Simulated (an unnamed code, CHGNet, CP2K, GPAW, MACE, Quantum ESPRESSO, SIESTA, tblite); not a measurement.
# SIESTA on random packing of P38S62 (at. %) (64 atoms): settings against a plane-wave reference

How do the settings of SIESTA change the result for random packing of P38S62 (at. %) (64 atoms)? A plane-wave run serves as the yardstick.

Main program and level: SIESTA 5.4.2; the method is named at each step.

## Step 1: Set-up

The cell holds 64 atoms: 24 P and 40 S. Its edges and angles: a = 11.721 Å, b = 11.721 Å, c = 11.721 Å, α = 90.0°, β = 90.0°, γ = 90.0°. 64 atoms (24 P, 40 S) packed at random in a cube at 2.09 g/cm³ and pushed apart as soft spheres; a start for melting by ab initio MD, not an equilibrated structure. Then every atom was moved at random, 0.02 Å r.m.s. a Cartesian component.

The yardstick, on the same geometry:

| Property | Result |
| --- | --- |
| method | Kohn-Sham DFT, PBE, PAW, plane waves (unnamed code); cutoff 420 eV, Γ point, fermi-dirac smearing of 0.05 eV; PAW set soft_2 |
| r.m.s. force component | 0.9487 eV/Å |
| longest force | 3.179 eV/Å |
| pressure | -8.756 GPa |
| SCF cycles | 11 |
| time | 13 s on 4 threads of Arm Neoverse V2, shared host |
| CPU time | 49 s |

## Step 2: PBE, DZP, shift 0.01 Ry, mesh 300 Ry

Method: Kohn-Sham DFT, PBE, PseudoDojo 0.4.1 norm-conserving pseudopotentials (converted to PSML), numerical atomic orbitals (DZP), diagonalisation.

The .psml files are PseudoDojo norm-conserving potentials that we converted to this format, checked against plane waves on the same files for H, C, O, Si, Ge and Ca alone.

Contents of input.fdf:

```
SystemLabel cell
NumberOfAtoms 64
NumberOfSpecies 2
%block ChemicalSpeciesLabel
  1 15 P
  2 16 S
%endblock ChemicalSpeciesLabel
LatticeConstant 1.0 Ang
%block LatticeVectors
  11.72110 0.00000 0.00000
  0.00000 11.72110 0.00000
  0.00000 0.00000 11.72110
%endblock LatticeVectors
PAO.BasisSize DZP
PAO.EnergyShift 0.01 Ry
XC.Functional GGA
XC.Authors PBE
MeshCutoff 300 Ry
%block kgrid_Monkhorst_Pack
  1 0 0 0.0
  0 1 0 0.0
  0 0 1 0.0
%endblock kgrid_Monkhorst_Pack
SolutionMethod diagon
OccupationFunction FD
ElectronicTemperature 580 K
SCF.Mixer.Method Pulay
SCF.Mixer.Weight 0.15
SCF.Mixer.History 8
SCF.Mix Hamiltonian
MaxSCFIterations 300
SCF.DM.Tolerance 1e-04
SCF.H.Tolerance 1.0e-3 eV
WriteForces T
Write.HirshfeldPop T
Write.VoronoiPop T
Write.DM F
Write.H F
XML.Write F
AtomicCoordinatesFormat Fractional
%block AtomicCoordinatesAndAtomicSpecies
  0.76292 0.75897 0.44343 1
  0.33098 0.20427 0.32643 1
  0.00052 0.14374 0.75804 1
  0.07822 0.42112 0.96907 1
  0.70302 0.54932 0.97980 1
  0.46399 0.56316 0.21088 1
  0.75159 0.68446 0.24259 1
  0.62815 0.20172 0.98840 1
  0.99403 0.20937 0.99870 1
  0.84546 0.56757 0.76567 1
  0.52430 0.01849 0.39902 1
  0.93441 0.90350 0.41401 1
  0.33171 0.46410 0.83760 1
  0.63551 0.94042 0.97090 1
  0.68098 0.32895 0.15976 1
  0.81944 0.92836 0.24621 1
  0.40157 0.85255 0.50057 1
  0.16019 0.16294 0.61158 1
  0.50659 0.75167 0.93296 1
  0.33947 0.92567 0.76582 1
  0.21651 0.74677 0.44435 1
  0.21506 0.35818 0.52576 1
  0.12582 0.50598 0.21002 1
  0.17744 0.97038 0.36564 1
  0.63855 0.18597 0.51129 2
  0.50925 0.54313 0.90007 2
  0.15002 0.42264 0.71585 2
  0.65210 0.62749 0.57877 2
  0.00687 0.28554 0.28868 2
  0.38359 0.01173 0.17343 2
  0.90249 0.96426 0.84376 2
  0.14650 0.19145 0.15534 2
  0.51724 0.75715 0.22048 2
  0.41131 0.20874 0.53448 2
  0.98915 0.92751 0.61102 2
  0.97615 0.62586 0.45022 2
  0.65069 0.39905 0.74511 2
  0.24514 0.65203 0.72619 2
  0.83843 0.38102 0.63932 2
  0.51806 0.04865 0.60334 2
  0.29154 0.39800 0.04748 2
  0.75090 0.76513 0.67928 2
  0.68967 0.93889 0.49730 2
  0.95770 0.23773 0.54025 2
  0.05687 0.71080 0.85064 2
  0.29889 0.81421 0.27287 2
  0.17578 0.92604 0.95534 2
  0.86579 0.32898 0.85636 2
  0.79640 0.06586 0.07816 2
  0.55678 0.89336 0.76334 2
  0.29982 0.43719 0.29519 2
  0.37970 0.54206 0.62294 2
  0.15740 0.96363 0.15771 2
  0.65932 0.08961 0.78365 2
  0.48459 0.32033 0.06762 2
  0.18829 0.61694 0.99999 2
[... 4 atom lines left out ...]
  0.47253 0.05339 0.89890 2
  0.85729 0.09384 0.38909 2
  0.47114 0.40655 0.49593 2
  0.90543 0.65851 0.01675 2
%endblock AtomicCoordinatesAndAtomicSpecies
```

The run is started by

```bash
$ OMP_NUM_THREADS=1 siesta < input.fdf > output.txt
```

The program printed:

```text
Version         : 5.4.2
reinit: System Name:
reinit: System Label: cell
initatom: Reading input for the pseudopotentials and atomic orbitals ----------
Species number:   1 Atomic number:   15 Label: P
Species number:   2 Atomic number:   16 Label: S
Ground state valence configuration (from tables):   3s02  3p03  3d00  4f00
Ground state valence configuration (from tables):   3s02  3p04  3d00  4f00
---- Processing specs for species: P
GGA--PBE XC_GGA_X_PBE--XC_GGA_C_PBE pb
---- Processing specs for species: S
GGA--PBE XC_GGA_X_PBE--XC_GGA_C_PBE pb
P pseudopotential only contains V_ls up to l=2 -- lmxkb reset.
S pseudopotential only contains V_ls up to l=2 -- lmxkb reset.
Using PAO.SplitTailNorm
%block ChemicalSpeciesLabel
    1   15 P                       # Species index, atomic number, species label
    2   16 S                       # Species index, atomic number, species label
%endblock ChemicalSpeciesLabel
%block PAO.Basis                 # Define Basis set
P                     2                    # Species label, number of l-shells
 n=3   0   2                         # n, l, Nzeta
   4.859      3.414
   1.000      1.000
 n=3   1   2 P   1                   # n, l, Nzeta, Polarization, NzetaPol
   6.081      4.321
   1.000      1.000
S                     2                    # Species label, number of l-shells
 n=3   0   2                         # n, l, Nzeta
   4.449      3.085
   1.000      1.000
 n=3   1   2 P   1                   # n, l, Nzeta, Polarization, NzetaPol
   5.501      3.851
   1.000      1.000
%endblock PAO.Basis
coor:   Atomic-coordinates input format  =     Fractional
siesta: System type = bulk
initatomlists: Number of atoms, orbitals, and projectors:     64   832  1152
siesta: ******************** Simulation parameters ****************************
Total number of electrons:   360.000000
Total ionic charge:   360.000000
 Kpoints in:            1 . Kpoints trimmed:            1
siesta: k-grid: Number of k-points = 1
siesta: k-points from Monkhorst-Pack grid
siesta: k-cutoff (effective) =     5.861 Ang
siesta: k-point supercell and displacements
siesta: k-grid:     1     0     0      0.000
siesta: k-grid:     0     1     0      0.000
siesta: k-grid:     0     0     1      0.000
                     ====================================
                        Single-point calculation
                     ====================================
outcell: Unit cell vectors (Ang):
       11.721100    0.000000    0.000000
        0.000000   11.721100    0.000000
        0.000000    0.000000   11.721100
outcell: Cell vector modules (Ang)   :   11.721100   11.721100   11.721100
outcell: Cell angles (23,13,12) (deg):     90.0000     90.0000     90.0000
outcell: Cell volume (Ang**3)        :   1610.2938
Gamma-point calculation with multiply-connected orbital pairs
Gamma-point calculation with multiply-connected orbital pairs
Folding of H and S implicitly performed
Folding of H and S implicitly performed
new_DM -- step:     1
Initializing Density Matrix...
Attempting to read DM from file... Failed...
DM filled with atomic data:
InitMesh: MESH = 128 x 128 x 128 = 2097152
InitMesh: Mesh cutoff (required, used) =   300.000   329.598 Ry
stepf: Fermi-Dirac step function
        iscf     Eharris(eV)        E_KS(eV)     FreeEng(eV)     dDmax    Ef(eV) dHmax(eV)
   scf:    1   -16411.482745   -16412.058630   -16412.410264  0.737871 -4.101922 11.836896
   scf:    2   -16185.671178   -16384.988624   -16385.419104  0.874914 -4.131486 17.457703
   scf:    3   -16414.575274   -16447.347520   -16447.744981  0.517230 -4.173372  5.180945
   scf:    4   -16449.944444   -16452.288893   -16452.678589  0.154994 -4.224629  2.094334
   scf:    5   -16451.839286   -16453.043476   -16453.456244  0.123217 -4.258759  2.058841
   scf:    6   -16453.491498   -16453.654706   -16454.068153  0.079745 -4.306750  1.322349
[...]
scf:   22   -16454.058468   -16454.058455   -16454.489007  0.000110 -4.489697  0.001996
   scf:   23   -16454.058471   -16454.058464   -16454.489010  0.000125 -4.489707  0.001163
   scf:   24   -16454.058494   -16454.058479   -16454.489010  0.000094 -4.489716  0.000959
SCF Convergence by DM+H criterion
max |DM_out - DM_in|         :     0.0000939766
max |H_out - H_in|      (eV) :     0.0009592260
SCF cycle converged after 24 iterations
Using DM_out to compute the final energy and forces
siesta: E_KS(eV) =           -16454.0585
siesta: E_KS - E_eggbox =    -16454.0585
siesta: Atomic forces (eV/Ang):
     1   -0.157193   -0.575861    0.113135
     2   -0.010574   -0.701451   -0.482562
     3   -0.842690   -0.573525    0.466663
     4    0.311782   -0.035437    1.041388
     5    0.707426    0.424873   -0.474034
     6    0.626203    1.412188   -0.004831
[...]
62    0.697935   -1.359860   -0.851590
    63   -0.416067    0.036998    0.771660
    64   -0.221914    0.239041   -0.488597
----------------------------------------
   Tot   -0.004532   -0.005037    0.011180
----------------------------------------
   Max    2.924291
   Res    0.864240    sqrt( Sum f_i^2 / 3N )
----------------------------------------
   Max    2.924291    constrained
Stress tensor Voigt[x,y,z,yz,xz,xy] (kbar):       86.29      101.86      102.95        0.56        4.64       14.37
(Free)E + p*V (eV/cell)   -16552.0144
Target enthalpy (eV/cell)   -16454.4890
siesta: Program's energy decomposition (eV):
siesta: Ebs     =     -3666.853240
siesta: Eions   =     30293.577607
siesta: Ena     =     10286.798194
siesta: Ekin    =      5594.499266
siesta: Enl     =      2287.721017
siesta: DEna    =       305.798956
siesta: DUscf   =         9.077962
siesta: Ex      =     -4202.453788
siesta: Ec      =      -441.922479
siesta: Exc     =     -4644.376267
siesta: Eharris =    -16454.058494
siesta: Etot    =    -16454.058479
siesta: FreeEng =    -16454.489010
siesta: Final energy (eV):
siesta:  Band Struct. =   -3666.853240
siesta:       Kinetic =    5594.499266
siesta:       Hartree =    2620.152237
siesta:         Exch. =   -4202.453788
siesta:         Corr. =    -441.922479
siesta:   Exch.-corr. =   -4644.376267
siesta:  Ion-electron =   -9938.113073
siesta:       Ion-ion =  -10086.220641
siesta:         Total =  -16454.058479
siesta:         Fermi =      -4.489716
siesta: Stress tensor (static) (eV/Ang**3):
siesta:     0.053858    0.008966    0.002899
siesta:     0.008966    0.063577    0.000351
siesta:     0.002899    0.000351    0.064256
siesta: Cell volume =       1610.293773 Ang**3
siesta: Pressure (static):
siesta:                Solid            Molecule  Units
siesta:          -0.00065962         -0.00074664  Ry/Bohr**3
siesta:          -0.06056372         -0.06855349  eV/Ang**3
siesta:         -97.03378423       -109.83480057  kBar
    Orbital volume contribution        =          28.466745 eV
    (Free)E + p_basis*V_orbitals       =      -16426.022265 eV
    (Free)Eharris+ p_basis*V_orbitals  =      -16426.022280 eV
Hirshfeld Atomic Populations:
Atom #   charge [q] valence [e]  Species
     1     0.073670    4.926330  P
     2     0.049255    4.950745  P
     3     0.096420    4.903580  P
     4     0.051059    4.948941  P
     5     0.070755    4.929245  P
     6     0.034891    4.965109  P
[...]
25    -0.056376    6.056376  S
    26    -0.040774    6.040774  S
    27    -0.073355    6.073355  S
    28    -0.036375    6.036375  S
    29    -0.090759    6.090759  S
    30    -0.130821    6.130821  S
[...]
--------------------
 Total    -0.000021
Voronoi Atomic Populations:
Atom #   charge [q] valence [e]  Species
[...]
22     0.114642    4.885358  P
    23     0.122230    4.877770  P
    24     0.059296    4.940704  P
[...]
62    -0.044955    6.044955  S
    63    -0.068336    6.068336  S
    64    -0.128221    6.128221  S
--------------------
 Total    -0.000020
```

Banners, paths, timers and routine set-up lines are dropped from the logs unmarked, and long logs keep their key lines alone; longer cuts are marked.

Numbers from this run, and their distance from the reference:

- r.m.s. force component: 0.8642 eV/Å
- r.m.s. difference of force components: 150.4 meV/Å
- longest difference of force vectors: 572.2 meV/Å
- force difference over r.m.s. force: 15.85 %
- slope of forces against the reference's: 0.9024
- correlation of force components: 0.9906
- pressure: -9.703 GPa
- pressure difference: -0.9475 GPa

Length of the force difference by element (eV/Å):

| element | atoms | mean | most |
| --- | --- | --- | --- |
| P | 24 | 0.22 | 0.55 |
| S | 40 | 0.24 | 0.57 |

Local excerpt of 10 atoms (numbers count through the whole input) about P7, picked at random; x, y, z are measured from there.

| atom | x | y | z | distance (Å) | Hirshfeld charge (e) | Fx | Fy | Fz (eV/Å) |
| --- | --- | --- | --- | --- | --- | --- | --- | --- |
| P7 | 0.00 | 0.00 | 0.00 | 0.00 | 0.06 | -0.52 | 0.60 | 0.89 |
| P1 | 0.13 | 0.87 | 2.35 | 2.51 | 0.07 | -0.16 | -0.58 | 0.11 |
| S33 | -2.75 | 0.85 | -0.26 | 2.89 | -0.07 | 0.02 | -2.36 | 0.23 |
| P16 | 0.80 | 2.86 | 0.04 | 2.97 | 0.05 | 0.51 | 0.46 | -0.57 |
| S57 | 0.64 | -2.82 | 1.19 | 3.12 | -0.14 | 0.21 | 0.43 | -0.30 |
| S64 | 1.80 | -0.30 | -2.65 | 3.22 | -0.11 | -0.22 | 0.24 | -0.49 |
| P5 | -0.57 | -1.58 | -3.08 | 3.51 | 0.07 | 0.71 | 0.42 | -0.47 |
| S36 | 2.63 | -0.69 | 2.43 | 3.65 | -0.13 | 0.44 | -0.28 | -0.22 |
| S58 | 3.37 | 1.16 | -0.82 | 3.66 | -0.07 | -0.29 | 0.49 | -0.24 |
| P6 | -3.37 | -1.42 | -0.37 | 3.68 | 0.03 | 0.63 | 1.41 | 0.00 |

Forces lie 16 % from the reference's.

## Step 3: PBE, SZP, shift 0.01 Ry, mesh 300 Ry

Method: Kohn-Sham DFT, PBE, PseudoDojo 0.4.1 norm-conserving pseudopotentials (converted to PSML), numerical atomic orbitals (SZP), diagonalisation.

input.fdf, as its differences from that of step 2:

```diff
@@ -13,3 +13,3 @@
 %endblock LatticeVectors
-PAO.BasisSize DZP
+PAO.BasisSize SZP
 PAO.EnergyShift 0.01 Ry
```

The program printed:

```text
Version         : 5.4.2
reinit: System Name:
reinit: System Label: cell
initatom: Reading input for the pseudopotentials and atomic orbitals ----------
Species number:   1 Atomic number:   15 Label: P
Species number:   2 Atomic number:   16 Label: S
Ground state valence configuration (from tables):   3s02  3p03  3d00  4f00
Ground state valence configuration (from tables):   3s02  3p04  3d00  4f00
---- Processing specs for species: P
GGA--PBE XC_GGA_X_PBE--XC_GGA_C_PBE pb
---- Processing specs for species: S
GGA--PBE XC_GGA_X_PBE--XC_GGA_C_PBE pb
[... lines left out ...]
stepf: Fermi-Dirac step function
        iscf     Eharris(eV)        E_KS(eV)     FreeEng(eV)     dDmax    Ef(eV) dHmax(eV)
[... lines left out ...]
SCF Convergence by DM+H criterion
[... lines left out ...]
SCF cycle converged after 26 iterations
[... lines left out ...]
   Max    2.697089
[... lines left out ...]
   Max    2.697089    constrained
Stress tensor Voigt[x,y,z,yz,xz,xy] (kbar):       79.55       92.34       93.67        0.65        3.40       14.92
[... lines left out ...]
siesta: FreeEng =    -16444.923127
[... lines left out ...]
siesta:       Ion-ion =  -10086.220641
siesta:         Total =  -16444.482662
siesta:         Fermi =      -4.460940
siesta: Stress tensor (static) (eV/Ang**3):
siesta:     0.049652    0.009310    0.002119
siesta:     0.009310    0.057636    0.000407
siesta:     0.002119    0.000407    0.058463
siesta: Cell volume =       1610.293773 Ang**3
siesta: Pressure (static):
siesta:                Solid            Molecule  Units
siesta:          -0.00060175         -0.00070504  Ry/Bohr**3
siesta:          -0.05525011         -0.06473370  eV/Ang**3
siesta:         -88.52044095       -103.71481365  kBar
    Orbital volume contribution        =          23.546628 eV
    (Free)E + p_basis*V_orbitals       =      -16421.376499 eV
    (Free)Eharris+ p_basis*V_orbitals  =      -16421.376496 eV
Hirshfeld Atomic Populations:
Atom #   charge [q] valence [e]  Species
     1     0.067262    4.932738  P
     2     0.051296    4.948704  P
     3     0.086522    4.913478  P
[...]
25    -0.046788    6.046788  S
    26    -0.056599    6.056599  S
    27    -0.068399    6.068399  S
[...]
--------------------
 Total    -0.000016
Voronoi Atomic Populations:
Atom #   charge [q] valence [e]  Species
[...]
23     0.121685    4.878315  P
    24     0.065567    4.934433  P
[...]
63    -0.059712    6.059712  S
    64    -0.116161    6.116161  S
--------------------
 Total    -0.000016
```

Compared with the plane-wave run:

```
r.m.s. force component                  : 0.7718 eV/Å
r.m.s. difference of force components   : 368.6 meV/Å
longest difference of force vectors     : 1269 meV/Å
force difference over r.m.s. force      : 38.86 %
slope of forces against the reference's : 0.7555
correlation of force components         : 0.9286
pressure                                : -8.852 GPa
pressure difference                     : -0.0962 GPa
```

This is a coarse setting, run to see what it loses.

Against the first run (16 %), the force difference from the reference is 39 %, with 576 basis functions against 832: the smaller basis costs accuracy.

## Step 4: PBE, DZP, shift 0.02 Ry, mesh 300 Ry

Method: Kohn-Sham DFT, PBE, PseudoDojo 0.4.1 norm-conserving pseudopotentials (converted to PSML), numerical atomic orbitals (DZP), diagonalisation.

input.fdf, as its differences from that of step 3:

```diff
@@ -13,4 +13,4 @@
 %endblock LatticeVectors
-PAO.BasisSize SZP
-PAO.EnergyShift 0.01 Ry
+PAO.BasisSize DZP
+PAO.EnergyShift 0.02 Ry
 XC.Functional GGA
```

The program printed:

```text
Version         : 5.4.2
reinit: System Name:
reinit: System Label: cell
initatom: Reading input for the pseudopotentials and atomic orbitals ----------
Species number:   1 Atomic number:   15 Label: P
Species number:   2 Atomic number:   16 Label: S
Ground state valence configuration (from tables):   3s02  3p03  3d00  4f00
Ground state valence configuration (from tables):   3s02  3p04  3d00  4f00
---- Processing specs for species: P
GGA--PBE XC_GGA_X_PBE--XC_GGA_C_PBE pb
---- Processing specs for species: S
GGA--PBE XC_GGA_X_PBE--XC_GGA_C_PBE pb
[... lines left out ...]
stepf: Fermi-Dirac step function
        iscf     Eharris(eV)        E_KS(eV)     FreeEng(eV)     dDmax    Ef(eV) dHmax(eV)
[... lines left out ...]
SCF Convergence by DM+H criterion
[... lines left out ...]
SCF cycle converged after 26 iterations
[... lines left out ...]
   Max    2.874261
[... lines left out ...]
   Max    2.874261    constrained
Stress tensor Voigt[x,y,z,yz,xz,xy] (kbar):      127.74      143.16      142.69        1.36        4.72       14.56
[... lines left out ...]
siesta: FreeEng =    -16432.491999
[... lines left out ...]
siesta:       Ion-ion =  -10248.921758
siesta:         Total =  -16432.051139
siesta:         Fermi =      -3.817910
siesta: Stress tensor (static) (eV/Ang**3):
siesta:     0.079731    0.009085    0.002949
siesta:     0.009085    0.089356    0.000850
siesta:     0.002949    0.000850    0.089062
siesta: Cell volume =       1610.293773 Ang**3
siesta: Pressure (static):
siesta:                Solid            Molecule  Units
siesta:          -0.00093720         -0.00103510  Ry/Bohr**3
siesta:          -0.08604948         -0.09503837  eV/Ang**3
siesta:        -137.86647336       -152.26826353  kBar
    Orbital volume contribution        =          21.972934 eV
    (Free)E + p_basis*V_orbitals       =      -16410.519065 eV
    (Free)Eharris+ p_basis*V_orbitals  =      -16410.519065 eV
Hirshfeld Atomic Populations:
Atom #   charge [q] valence [e]  Species
     1     0.070111    4.929889  P
     2     0.040074    4.959926  P
     3     0.093333    4.906667  P
[...]
25    -0.057252    6.057252  S
    26    -0.033694    6.033694  S
    27    -0.068276    6.068276  S
[...]
--------------------
 Total    -0.000117
Voronoi Atomic Populations:
Atom #   charge [q] valence [e]  Species
[...]
23     0.122613    4.877387  P
    24     0.058247    4.941753  P
[...]
63    -0.067807    6.067807  S
    64    -0.126893    6.126893  S
--------------------
 Total    -0.000116
```

Numbers from this run, and their distance from the reference:

```yaml
r_m_s_force_component: 0.888 eV/Å
r_m_s_difference_of_force_components: 139.4 meV/Å
longest_difference_of_force_vectors: 617.3 meV/Å
force_difference_over_r_m_s_force: 14.7 %
slope_of_forces_against_the_reference_s: 0.9273
correlation_of_force_components: 0.9907
pressure: -13.79 GPa
pressure_difference: -5.031 GPa
```

This run lies far from the reference in forces at the same functional.

Against the first run (16 %), the force difference from the reference is 15 %: tighter orbitals come nearer here, likely by a cancellation of errors.

(Part 1 of 2 ends here.)

[Also dropped from logs without a mark: logging warnings of Python, and SIESTA's first energy breakdown and zero terms.]

[Logs are printed without paths, hosts, clocks, repeated set-up lines and the standing remarks that a program may print on its own settings, such as how far it seeks lower states.]

[Hosts, paths, dates, database ids (printed as entryN), source tags and the programs' standing remarks are cut or masked in the printed files.]

[This study's Quantum ESPRESSO runs used version 7.5.]
